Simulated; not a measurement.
# One crystal, many levels of theory: InP (honeycomb monolayer)

Wanted: a ladder of band gaps for InP (honeycomb monolayer), cheapest first.

Method: density functionals, hybrids and G0W0, plane waves, PAW.

### Step 1. The starting structure

The cell holds 2 atoms: 1 In and 1 P. Its edges and angles: a = 4.172 Å, b = 4.172 Å, c = 24.200 Å, α = 90.0°, β = 90.0°, γ = 120.0°. Vacuum lies along c.

The structure was relaxed with PBEsol. The runs that relaxed it are not among those shown. The Coulomb interaction is cut off across the vacuum.

### Step 2. PBEsol on the 6×6×1 mesh

Levels along a band path, at the cheap level, show where the edges lie and whether the meshes to come will hold them.

This step: DFT, PBEsol, plane waves, PAW; PAW set soft_1.

Contents of input.yaml:

```yaml
crystal:
  lattice:
    - [4.1722798442, 0.0, 0.0]
    - [-2.0861399221, 3.6133003367, 0.0]
    - [0.0, 0.0, 24.2]
  atoms:
    - { symbol: In, position: [0.3333333333, 0.6666666667, 0.4901038385] }
    - { symbol: P, position: [0.6666666667, 0.3333333333, 0.5098961615] }
  periodic: [true, true, false]
kpoints:
  mp_grid: { grid: [6, 6, 1] }
  band_path:
    path:
      - [0, 0, 0]
      - [0.5, 0, 0]
      - [0.3333333333333, 0.3333333333333, 0]
      - [0, 0, 0]
    npoints: 10
hamiltonian:
  xc: pbesol
  pseudopotentials: { kind: paw, paw: { folder: soft_1 }, xc_functional: pbe }
scf:
  occupations: { method: fermi_dirac, width: 0.02 }
  n_extra_bands: 4
output:
  eigenvalues: true
  write_density: true
  write_potential: true
  elf: true
  volumetric_format: npy
```

Started as:

```
> dft run input.yaml --threads 8 --pin off --max-ram 17510MiB --backend cpu --events-out ev --progress --plain --runs-dir out
```

Numbers of over 12 decimals in the logs are rounded to 6 here.

What it wrote:

```text
scf.n_extra_bands = 4 over 9 filled bands (N_el = 18.0): the run solves 13 bands
Engine: dft, aarch64-unknown-linux-gnu
Pseudopotentials: kind: paw
Pseudopotential: In, paw, valence charge 13, recommended cutoff 420 eV (normal), soft_1/In.paw
Pseudopotential: P, paw, valence charge 5, recommended cutoff 420 eV (normal), soft_1/P.paw
Functional definition: PBEsol
  exchange = pbesol_x
  correlation = pbesol_c
Crystal: 2 atoms, lattice volume = 364.832 Å³
Basis set: ecut = 420 eV, 7035 PW (Γ)
Bands: 13, of which v1, the nominal top of the filled ones, is band 9 counted from 1 (8 counted from 0)
Symmetry: 6 space group operations
Space group: P3m1 (ITA 156), of the structure as read, at distance tolerance 7.1e-5 Å
k-points: 7 of 36 (time reversal used)
Non-local potential: In, projectors of the file, l = 0: 2, l = 1: 2, l = 2: 2, l = 3: 1
Non-local potential: P, projectors of the file, l = 0: 2, l = 1: 2, l = 2: 1
PAW form: soft (Blöchl's): semilocal exchange-correlation on the pseudo side does not see the compensation charge
PAW frozen core: In, regenerated for the run's functional, and the local potential with it (the file was generated under x = pbe(κ = 0.804, μ = 0.219515), c = pbe(β = 0.066725))
PAW frozen core: P, regenerated for the run's functional, and the local potential with it (the file was generated under x = pbe(κ = 0.804, μ = 0.219515), c = pbe(β = 0.066725))
PAW one-centre angular grid: In, 590 points (default); XC on 64 Gauss nodes
PAW one-centre angular grid: P, 110 points (default); XC on 64 Gauss nodes
Initial density: superposition of atomic densities (neutral atoms: chi_scale 0, normalization atom)
Initial wavefunctions: pseudopotential atomic-orbital guess
Functional: x = pbesol(κ = 0.804, μ = 0.123457), c = pbesol(β = 0.046)
SCF iter   1: F=—  HF=-6265.535654 eV  |F-HF|=—  |Δ(HF+E_count)|=         —  Δρ=1.60e-2  dr2=2.36e0  ethr=3.10e-3  ⟨swp⟩=12.6  Hψ=956  notcnv=0
preconditioner: auto → none  [insulator: Δε(μ)=1.606 eV  Ē_g=13.724 eV  σ=0.020 eV  W_gap=1.00  n_scr=12 (ndim 8)  ℏωp=8.2 eV  f_vac=0.767  D(μ)=0.00/eV (n_scr^D=0)  ε∞_Penn≈1.4]
SCF iter   2: F=—  HF=-6265.246852 eV  |F-HF|=—  |Δ(HF+E_count)|=   2.89e-1  Δρ=1.08e-2  dr2=1.92e0  ethr=3.10e-3  ⟨swp⟩=4.4  Hψ=306  notcnv=0
SCF iter   3: F=—  HF=-6264.939244 eV  |F-HF|=—  |Δ(HF+E_count)|=   3.08e-1  Δρ=4.89e-3  dr2=2.42e-1  ethr=3.10e-3  ⟨swp⟩=5.0  Hψ=389  notcnv=0
SCF iter   4: F=—  HF=-6264.895249 eV  |F-HF|=—  |Δ(HF+E_count)|=   4.40e-2  Δρ=2.42e-3  dr2=2.13e-2  ethr=1.34e-3  ⟨swp⟩=4.1  Hψ=247  notcnv=0
SCF iter   5: F=—  HF=-6264.894002 eV  |F-HF|=—  |Δ(HF+E_count)|=   1.25e-3  Δρ=4.83e-4  dr2=2.24e-3  ethr=1.18e-4  ⟨swp⟩=4.6  Hψ=244  notcnv=0
SCF iter   6: F=—  HF=-6264.893622 eV  |F-HF|=—  |Δ(HF+E_count)|=   3.80e-4  Δρ=1.14e-4  dr2=1.24e-4  ethr=1.24e-5  ⟨swp⟩=3.3  Hψ=202  notcnv=0
SCF iter   7: F=—  HF=-6264.893606 eV  |F-HF|=—  |Δ(HF+E_count)|=   1.60e-5  Δρ=2.30e-5  dr2=1.97e-6  ethr=6.90e-7  ⟨swp⟩=2.7  Hψ=163  notcnv=0
SCF iter   8: F=—  HF=-6264.893569 eV  |F-HF|=—  |Δ(HF+E_count)|=   3.73e-5  Δρ=6.97e-6  dr2=5.55e-7  ethr=1.09e-8  ⟨swp⟩=3.3  Hψ=198  notcnv=0
SCF iter   9: F=-6264.893569 eV  HF=-6264.893569 eV  |F-HF|=7.95e-10  |Δ(HF+E_count)|=  8.77e-10  Δρ=9.20e-7  dr2=3.56e-9  ethr=5.56e-10  ⟨swp⟩=4.9  Hψ=493  notcnv=0
SCF 1 converged in 9 iterations: F = -6264.893569 eV  dr2 = 3.56e-9
[...]
NSCF: frozen V_eff on 31 k-points
WARN: The output density's exchange-correlation potential varies sharply where the density is thin. Do not read a vacuum level from v_tot or v_xc, or from such a field of the output density. On a cell that repeats whose density bears no net charge and no dipole along the vacuum's axis use v_es (v_loc + v_h of the components); under efield.dipole_correction with no amplitude use v_es + v_field, which holds any externa [...]
SCF converged after 9 iterations
Free energy (F): -6264.893569 eV
Harris-Foulkes:  -6264.893569 eV  (|F-HF|=7.95e-10)
Internal energy: -6264.893569 eV  (E = F + TS)
E sigma→0 (E₀):  -6264.893569 eV
Fermi energy:    -4.627594 eV
--- Per-component energies (eV) ---
  E_band       = -264.663217
  E_kinetic    = 285.664912
  E_local      = -11742.806852  (includes V_loc(G=0)·N_el)
  E_nonlocal   = 361.031751
  E_hartree    = 5632.397502
  E_xc         = -212.414092
  E_vxc        = -148.708340  (∫ρ·V_xc dr)
  E_paw        = -4681.011111  (= ΣΔE_a)
  E_vpaw       = -284.639956  (= ΣTr[D̂ρ^β])
  E_aug_tail   = 0.000141  (compensation charges beyond the density's cutoff)
  E_ewald      = 4091.962180
  E_core_change = 0.282000  (= ΣΔE_core)
  E_smearing   = -0.000000  (= −TS)
  E_closure    = -0.000000  (closes the sum)
  Σ components = -6264.893569   (vs F -6264.893569, Δ=0.00e0)
--- Band table (eV; the first three rows and the last of 7) ---
  k-point 0: bands = [... 5 lower, -15.4009, -7.2229, -5.3932, -5.3932, -4.0526, -1.5553, -0.2637, -0.2637]
  k-point 1: bands = [... 5 lower, -15.1602, -7.5928, -6.5908, -5.8272, -2.8586, -1.4208 (-1.4208°), -0.3539, 0.1051]
  k-point 2: bands = [... 5 lower, -14.5214, -9.5119, -6.4929, -6.0888, -2.8295, -1.9914, 0.2258, 1.0240]
  k-point 6: bands = [... 5 lower, -13.7726, -10.4893, -8.2214, -5.2164, -3.0544, 0.2111, 0.2982, 1.7178]
  ° read free of the cell's end (the report's vacuum.weakly_bound_levels)
```

Wall time 1.9 s (8 threads of Arm Neoverse V1, shared host); peak memory 0.59 GiB.

This step gave:

```
filled bands                    : 9
gap                             : 1.164 eV
valence top at                  : K
conduction bottom at            : Γ
least direct gap                : 1.341 eV
cell height                     : 24.2 Å
thickness between outer atoms   : 0.4790 Å
ionisation potential (top face) : 5.688 eV
electron affinity (top face)    : 4.524 eV
```

The gap is indirect, with the least direct gap 0.18 eV higher.

### Step 3. PBEsol+SOC on the 6×6×1 mesh

Spin-orbit coupling can split or shift the edges; a non-collinear run measures by how much.

This step: DFT, PBEsol with spin-orbit coupling, plane waves, PAW; PAW set soft_1.

input.yaml, the sections that differ from step 2:

```yaml
hamiltonian:
  xc: pbesol
  pseudopotentials: { kind: paw_fr, paw: { folder: soft_1 }, xc_functional: pbe }
scf:
  occupations: { method: fermi_dirac, width: 0.02 }
  n_extra_bands: 8
magnetization:
  noncollinear: true
  spin_orbit: true
output:
  eigenvalues: true
# crystal, kpoints: as in step 2
```

What it wrote:

```text
[...]
non-collinear run that drives no moment, with spin-orbit: no starting moment large enough to seed its density (crystal.atoms[].spin), no starting occupations that ask for one, no magnetisation constraint and no magnetic field, so the semilocal B_xc is pinned to zero
Crystal: 2 atoms, lattice volume = 364.832 Å³
Basis set: ecut = 420 eV, 7035 PW (Γ)
Bands: 26, of which v1, the nominal top of the filled ones, is band 18 counted from 1 (17 counted from 0)
Symmetry: 6 space group operations + 6 with time reversal
[...]
k-points: 7 of 36 (time reversal used)
Projection manifold: j_resolved (fully-relativistic pseudo-atomic orbitals)
[...]
SCF iter   1: F=—  HF=-6267.406650 eV  |F-HF|=—  |Δ(HF+E_count)|=         —  Δρ=1.58e-2  dr2=2.30e0  dr2_m=0.00e0 (ungated)  ethr=3.10e-3  |M|=0.00e0 ∫|m|=0.00e0 μB  |m|>n=0.0e0 m-floor=0.0e0 τ_xc=0.0e0  β_m=0.30  ⟨swp⟩=15.4  Hψ=1859  notcnv=0
[...]
SCF converged after 9 iterations
Magnetization: |M| = 0.0000 μB,  M = (+0.0000, +0.0000, +0.0000) μB
Absolute magnetization: 0.0000 μB (∫|m|)
  site 0: m = (+0.0000, +0.0000, +0.0000) μB, |m| = 0.0000 μB  (R = 1.01 Å)
  site 1: m = (+0.0000, +0.0000, +0.0000) μB, |m| = 0.0000 μB  (R = 1.01 Å)
Free energy (F): -6266.774152 eV
[...]
Internal energy: -6266.774152 eV  (E = F + TS)
E sigma→0 (E₀):  -6266.774152 eV
Fermi energy:    -4.626888 eV
[...]
--- Band table (eV; the first three rows and the last of 7) ---
  k-point 0: bands = [... 14 lower, -5.4562, -5.4562, -5.3417, -5.3417, -4.0512, -4.0512, -1.5578 (-1.5580°), -1.5578 (-1.5580°), ... 4 higher]
  k-point 1: bands = [... 14 lower, -6.6316, -6.5640, -5.8354, -5.8261, -2.8686, -2.8505, -1.4452 (-1.4452°), -1.4075 (-1.4075°), ... 4 higher]
  k-point 2: bands = [... 14 lower, -6.5050, -6.5029, -6.1007, -6.0756, -2.8406, -2.8237, -1.9980, -1.9904, ... 4 higher]
  k-point 6: bands = [... 14 lower, -8.2886, -8.1662, -5.2291, -5.2087, -3.0669, -3.0561, 0.2019, 0.2239, ... 4 higher]
  ° read free of the cell's end (the report's vacuum.weakly_bound_levels)
```

Elapsed: 9.4 s, on 8 threads; peak memory 1.3 GiB; 70 s of CPU time.

This step gave:

```
filled bands                    : 18
gap                             : 1.157 eV
valence top at                  : K
conduction bottom at            : Γ
least direct gap                : 1.290 eV
cell height                     : 24.2 Å
thickness between outer atoms   : 0.4790 Å
ionisation potential (top face) : 5.678 eV
electron affinity (top face)    : 4.521 eV
```

The gap stands −0.01 eV against PBEsol.

### Step 4. r2SCAN on the 6×6×1 mesh

The meta-GGA depends on the orbitals through the kinetic-energy density, which usually opens the gap somewhat.

This step: DFT, r2SCAN, plane waves, PAW; PAW set soft_1.

input.yaml, the sections that differ from step 3:

```yaml
kpoints:
  mp_grid: { grid: [6, 6, 1] }
  band_path:
    path: [[0.0, 0.0, 0.0], [0.5, 0.0, 0.0], [0.3333333333, 0.3333333333, 0.0]]
    npoints: 1
hamiltonian:
  xc: r2scan
  pseudopotentials: { kind: paw, paw: { folder: soft_1 } }
scf:
  occupations: { method: fixed }
  n_extra_bands: 4
# crystal, output: as in step 3
# magnetization: removed
```

What it wrote:

```text
[...]
Crystal: 2 atoms, lattice volume = 364.832 Å³
Basis set: ecut = 500 eV, 9335 PW (Γ), exchange–correlation on 128×128×720 points (64 copies of the dense FFT grid, shifted against one another)
Bands: 13, of which v1, the nominal top of the filled ones, is band 9 counted from 1 (8 counted from 0)
Symmetry: 6 space group operations
[...]
k-points: 7 of 36 (time reversal used)
[...]
k-point 0: bands = [... 5 lower, -15.9221, -7.3773, -5.4922, -5.4922, -3.6855, -1.3496 (-1.3502°), -0.0852, 0.0597]
  k-point 1: bands = [... 5 lower, -15.6718, -7.6744, -6.7274, -5.9381, -2.5781, -1.1687 (-1.1689°), -0.0520, 0.2704]
  k-point 2: bands = [... 5 lower, -15.0127, -9.6500, -6.6283, -6.2215, -2.5874, -1.7212, 0.4663, 1.2231]
  k-point 6: bands = [... 5 lower, -14.2538, -10.6412, -8.3871, -5.3425, -2.8839, 0.4743, 0.7127, 2.0751]
  ° read free of the cell's end (the report's vacuum.weakly_bound_levels)
[key lines of the parts left out:]
SCF converged after 9 iterations
Free energy (F): -6370.754894 eV
Fermi energy:    -5.342540 eV
```

Wall time 2.9 s (8 threads); peak memory 1.2 GiB; 20 s of CPU time.

This step gave:

```yaml
gap: 1.657 eV
valence_top_at: K
conduction_bottom_at: Γ
least_direct_gap: 1.807 eV
ionisation_potential_top_face: 5.883 eV
electron_affinity_top_face: 4.226 eV
```

The gap stands +0.49 eV against PBEsol.

### Step 5. HSE06 on the 3×3×1 mesh

The screened hybrid is the usual rung above semilocal functionals: a quarter of exact exchange, cut off beyond a few ångström.

This step: DFT, HSE06, plane waves, PAW; PAW set soft_1.

input.yaml, as its differences from that of step 4:

```diff
@@ -10,3 +10,3 @@
 kpoints:
-  mp_grid: { grid: [6, 6, 1] }
+  mp_grid: { grid: [3, 3, 1] }
   band_path:
@@ -15,3 +15,3 @@
 hamiltonian:
-  xc: r2scan
+  xc: hse06
   pseudopotentials: { kind: paw, paw: { folder: soft_1 } }
@@ -20,2 +20,3 @@
   n_extra_bands: 4
+  convergence: { dr2_threshold: 1.0e-10 }
 output:
```

What it wrote:

```text
[...]
davidson cushion auto → on  (no smearing: the cushion is to keep the highest requested band from converging to the state above it; pin scf.eigensolver.cushion to override)
Crystal: 2 atoms, lattice volume = 364.832 Å³
Basis set: ecut = 420 eV, 7035 PW (Γ)
Bands: 13, of which v1, the nominal top of the filled ones, is band 9 counted from 1 (8 counted from 0)
Symmetry: 6 space group operations
[...]
k-points: 3 of 9 (time reversal used)
[...]
Internal energy: -6357.397479 eV  (E = F + TS)
E sigma→0 (E₀):  -6357.397479 eV
Fermi energy:    -5.514474 eV
[...]
--- Band table (eV) ---
  k-point 0: bands = [... 5 lower, -16.7664, -7.6908, -5.7258, -5.7258, -3.4301, -1.3925, -0.1700, 0.2897]
  k-point 1: bands = [... 5 lower, -15.8053, -10.0740, -6.8915, -6.4397, -2.2918, -1.5259, 0.3494, 1.1013]
  k-point 2: bands = [... 5 lower, -15.0090, -11.1366, -8.6970, -5.5145, -2.6345, 0.5883, 1.1040, 1.9916]
  the weakly bound empty levels are not read free of the cell's end (exact_exchange)
[key lines of the parts left out:]
Free energy (F): -6357.397479 eV
```

The job ended after 9.1 s (8 threads; peak memory 0.86 GiB).

This step gave:

```
gap                             : 2.084 eV
valence top at                  : K
conduction bottom at            : Γ
least direct gap                : 2.296 eV
ionisation potential (top face) : 6.074 eV
electron affinity (top face)    : 3.990 eV
```

The gap stands +0.92 eV against PBEsol.

### Step 6. PBE0 on the 3×3×1 mesh

PBE0 differs from HSE06 by long-range exchange, so the pair shows what that tail is worth.

This step: DFT, PBE0, plane waves, PAW; PAW set soft_1.

input.yaml, as its differences from that of step 5:

```diff
@@ -15,3 +15,3 @@
 hamiltonian:
-  xc: hse06
+  xc: pbe0
   pseudopotentials: { kind: paw, paw: { folder: soft_1 } }
@@ -20,4 +20,7 @@
   n_extra_bands: 4
-  convergence: { dr2_threshold: 1.0e-10 }
 output:
   eigenvalues: true
+  write_density: true
+  write_potential: true
+  elf: true
+  volumetric_format: npy
```

What it wrote:

```text
[...]
Crystal: 2 atoms, lattice volume = 364.832 Å³
Basis set: ecut = 420 eV, 7035 PW (Γ)
Bands: 13, of which v1, the nominal top of the filled ones, is band 9 counted from 1 (8 counted from 0)
Symmetry: 6 space group operations
[...]
k-points: 3 of 9 (time reversal used)
[...]
Internal energy: -6356.872548 eV  (E = F + TS)
E sigma→0 (E₀):  -6356.872548 eV
Fermi energy:    -5.877511 eV
[...]
--- Band table (eV) ---
  k-point 0: bands = [... 5 lower, -17.1981, -8.1133, -6.0933, -6.0933, -3.0793, -1.1022, -0.0653, 0.4755]
  k-point 1: bands = [... 5 lower, -16.2343, -10.4816, -7.2703, -6.8248, -1.9399, -1.1787, 0.5911, 1.2664]
  k-point 2: bands = [... 5 lower, -15.4346, -11.5573, -9.0889, -5.8775, -2.2959, 0.9346, 1.4826, 2.3146]
  the weakly bound empty levels are not read free of the cell's end (exact_exchange)
[key lines of the parts left out:]
Free energy (F): -6356.872548 eV
```

It took 8.8 s on 8 threads; peak memory 0.86 GiB.

Numbers from this step:

| Property | Result |
| --- | --- |
| gap | 2.798 eV |
| valence top at | K |
| conduction bottom at | Γ |
| least direct gap | 3.014 eV |
| ionisation potential (top face) | 6.442 eV |
| electron affinity (top face) | 3.644 eV |

The gap stands +1.63 eV against PBEsol.

(Continued in part 2 of 2.)

[Paths, hosts, dates, memory and timing lines, banners, echoed tables and standing remarks are left out of the program output.]

[Logs are printed without paths, hosts, clocks, repeated set-up lines and the standing remarks that a program may print on its own settings, such as how far it seeks lower states.]

[Runs of the session that timed out or met a known fault of the program may be left out.]

[Cells called generated may have been cut or substituted from an entry of the Crystallography Open Database or the Materials Project.]

[Hosts, paths, dates, database ids (printed as entryN), source tags and the programs' standing remarks are cut or masked in the printed files.]
